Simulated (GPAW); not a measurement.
Records of electronic-structure calculations.

## As K-edge XANES of zinc-blende (GaAs)₁₋ₓ(InAs)ₓ at x = 0.75

The cell holds 16 atoms: 6 In, 8 As and 2 Ga. Its edges and angles: a = 8.424 Å, b = 8.424 Å, c = 8.424 Å, α = 60.0°, β = 60.0°, γ = 60.0°. 16-atom zinc-blende cell, 6 of 8 Ga sites taken by In at random, lattice constants typed for the ends and interpolated (Vegard), atoms relaxed.

- method: X-ray absorption from dipole matrix elements to empty bands, plane-wave PAW PBE (and 2 further levels or steps)
- program: GPAW 26.7.0
- settings of one run: absorber element As, edge K, core hole XCH, cutoff 400 eV, 3×3×3 k-mesh, smearing width 0.1 eV, charge keyword -1 e, hole distance 8.424 Å, k mesh spectrum 4×4×4, empty bands 216, core width tabulated 2.14 eV
- cost: 6 runs, 30 min in all on 4 MPI ranks of Arm Neoverse V1, shared host (the runs of this entry)
- absorber and edge: As K, atom 2 of the ground-state input (counted from 1)
- surroundings: 1 Ga at 2.48 Å and 3 In at 2.61 Å (distorted tetrahedral)
- highest intensity below 24 eV: 3.2 eV above the zero, height 1.49

The As K edge of atom 2, with 1 Ga at 2.48 Å and 3 In at 2.61 Å (distorted tetrahedral), has its highest intensity of the first 24 eV at 3.2 eV above the zero, 1.5 times the mean level of the first 20 eV (Gaussian full width 2.14 eV up to 4 eV, rising linearly to 3.5 eV at 25 eV). The script folds with a Gaussian, whereas the core hole's own line is a Lorentzian, so the onset is too steep and the first peak too high.

[Hosts, paths, dates, database ids (printed as entryN), source tags and the programs' standing remarks are cut or masked in the printed files.]

[Lists of maxima count a maximum above −3 eV only where it reaches 4 % of the highest in the window and stands out from its surroundings by 2 % of it (1.5 % where it reaches 55 %); shoulders and weaker maxima are passed over, and of the rest the first, up to two pre-edge ones and the few strongest are named.]
